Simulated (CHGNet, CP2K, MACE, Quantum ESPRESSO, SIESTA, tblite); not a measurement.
# Bulk modulus two ways: random zinc-blende (B, In, Al)As solid solution (64 atoms), QE, PBE

The cell holds 64 atoms (11 Al, 32 As, 10 B and 11 In). Recipe: zinc-blende lattice (a = 5.499 Å, the mean of the end members), 2 x 2 x 2 cells, metal sites filled at random with 10 B, 11 In, 11 Al; every coordinate displaced by a Gaussian of 0.02 Å. Then the atoms were relaxed with MACE MP-0b3 medium in the fixed cell.

Calculated with Quantum ESPRESSO 7.5: PBE; plane waves, SSSP efficiency, 50/400 Ry; k-points Γ. The cell is scaled evenly by ±3 % in volume, and MACE MP-0b3 medium relaxes the atoms at each volume before the single point.

| volume (Å³/atom) | energy less the middle row's (meV/atom) | pressure (GPa) |
| --- | --- | --- |
| 20.162 | 23.461 | 7.086 |
| 20.786 | 0.000 | 4.178 |
| 21.409 | -12.035 | 1.693 |

**Question.** Find the bulk modulus at the middle volume from the pressures and from the energies, and check the printed pressure against the slope of the energy (1 meV/Å³ = 0.16022 GPa).

**Working.**

The step is h = 0.6236 Å³. From pressures: B = −V dP/dV = 20.786 × (7.086 − (1.693)) / (2 × 0.6236) = 89.9 GPa.

From energies: B = V d²E/dV² = 20.786 × (23.461 + (-12.035)) / 0.6236² = 610.8 meV/Å³ = 97.9 GPa.

Slope: P = −dE/dV = −(-12.035 − (23.461)) / (2 × 0.6236) = 28.5 meV/Å³ = 4.56 GPa, against 4.18 GPa printed.

The two moduli agree within 9 %.

A central difference over ±3 % overstates P by about B(1 + B′)(0.03)²/6, some 0.07 GPa for B′ = 4, which is small against the gap found. The atoms follow MACE MP-0b3 medium, so this level's forces do work along the path, which enters the energies but not the printed pressures. A stress printed at a finite cutoff holds the number of plane waves fixed and tends to come out low, which is the sign found here.

Limits: three points, a static cell at zero temperature, the cell shape held; the modulus is that at 4.2 GPa, not at zero pressure.

Wall times in the study that this comes from, which may hold more runs than are used here (Al11In11B10As32, 64 atoms), on shared hosts:

| program | run | level | k-mesh | hardware | runs | wall time |
| --- | --- | --- | --- | --- | --- | --- |
| Quantum ESPRESSO's pw.x | SCF | PBE | 1×1×1 | 4 MPI ranks of Intel Xeon Platinum 8375C at 2.90GHz (Ice Lake) | 3 | 2.2 to 2.3 min each |

[Hosts, paths, dates, database ids (printed as entryN), source tags and the programs' standing remarks are cut or masked in the printed files.]
